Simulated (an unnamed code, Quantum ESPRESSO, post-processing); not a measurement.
```
! title: Ballistic transmission: Cu(111) with two reversed steps (an extrinsic fault)
! method: plane-wave DFT, PBE, GBRV ultrasoft pseudopotentials (and 3 further levels or steps)
! program: Quantum ESPRESSO 7.5, the unnamed code and post-processing
! settings of one run: cutoff 40 Ry, smearing, Marzari-Vanderbilt smearing, smearing width 0.01 Ry, SCF threshold 1.00e-7 Ry, gbrv-pbe-1.5 potentials, 11×11×1 k-mesh, mpi ranks 4, pools 4, omp threads 1
! notes: The mean rests on 10 distinct points, the heaviest weighing 0.19, and the mesh was not tested, so even the second digit is unsure. The geometry is as built, not relaxed, and the leads are short.
! conductance from T at the Fermi level, a cell (G₀ = 2e²/h): 0.874 G₀
! conductance per area: 1180 S/μm²
! lead channels per spin: 0.89
! the same conductance by the unnamed code: 0.883 G₀
CELL_PARAMETERS angstrom
2.57387 0.00000 0.00000
1.28693 2.22904 0.00000
0.00000 0.00000 33.62488
ATOMIC_POSITIONS crystal
Cu 0.00000 0.00000 0.00000
Cu 0.33333 0.33333 0.06250
Cu 0.66667 0.66667 0.12500
Cu 0.00000 0.00000 0.18750
Cu 0.33333 0.33333 0.25000
Cu 0.66667 0.66667 0.31250
Cu 0.33333 0.33333 0.37500
Cu 0.00000 0.00000 0.43750
Cu 0.33333 0.33333 0.50000
Cu 0.66667 0.66667 0.56250
Cu 0.00000 0.00000 0.62500
Cu 0.33333 0.33333 0.68750
Cu 0.66667 0.66667 0.75000
Cu 0.00000 0.00000 0.81250
Cu 0.33333 0.33333 0.87500
Cu 0.66667 0.66667 0.93750
```

Wall times in the study that this comes from, which may hold more runs than are used here (PBE, Cu, 16 atoms), on shared hosts:

| program | run | k-mesh | cutoff | hardware | wall time |
| --- | --- | --- | --- | --- | --- |
| unnamed code | SCF and transmission | 11×11×1 | 420 eV | 4 threads of Arm Neoverse V2 | 11 s |

Each time is that of one step. Some steps read the files of earlier runs, which need not all be listed here.

[Logs are printed without paths, hosts, clocks, repeated set-up lines and the standing remarks that a program may print on its own settings, such as how far it seeks lower states.]

[Hosts, paths, dates, database ids (printed as entryN), source tags and the programs' standing remarks are cut or masked in the printed files.]

[Maps of the electrostatic potential energy from the unnamed code leave out the sawtooth potential of an applied field or a dipole correction, so their vacuum need not be flat; planar profiles and work functions include it.]
